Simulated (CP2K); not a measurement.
Two runs for the F K edge of trifluoroethanol. Run A: CP2K XAS_TDP, all-electron GAPW, PBEh(45%), aug-cc-pVDZ, TDA, no relativity. Run B differs in one setting.

First lines with a strength over 0.0015. A:

```
            atom  energy (eV)  states  strength, one atom
F4 (bonded to C)       684.10       1              0.0304
                       685.18       1              0.0133
                       685.81       1              0.0046
                       686.25       1              0.0015
                       686.50       1              0.0046
```

B:

```
            atom  energy (eV)  states  strength, one atom
F4 (bonded to C)       685.63       1              0.0304
                       686.71       1              0.0132
                       687.34       1              0.0046
                       687.78       1              0.0015
                       688.02       1              0.0046
```

Question: Which was it: the basis, GW2X switched on, scalar relativity switched on, the functional?

Scalar relativity switched on. Relativity shifts all lines of an element by nearly the same amount and keeps their strengths. Against PBEh(45%) in aug-cc-pVDZ, the leading line moves by +1.53 eV, to 685.63 eV.

Measured cost of this study's runs, whether or not they are used above (CP2K, core-level spectrum, PBEh(45%), all-electron, C2H3F3O, 9 atoms, basis aug-cc-pVDZ): 2 runs, 40 s each, on 2 threads of Arm Neoverse V2, shared host.

[Banner, clock and machine lines of the logs are left out without a mark of their own.]

[Logs are printed without paths, hosts, clocks, repeated set-up lines and the standing remarks that a program may print on its own settings, such as how far it seeks lower states.]

[Hosts, paths, dates, database ids (printed as entryN), source tags and the programs' standing remarks are cut or masked in the printed files.]
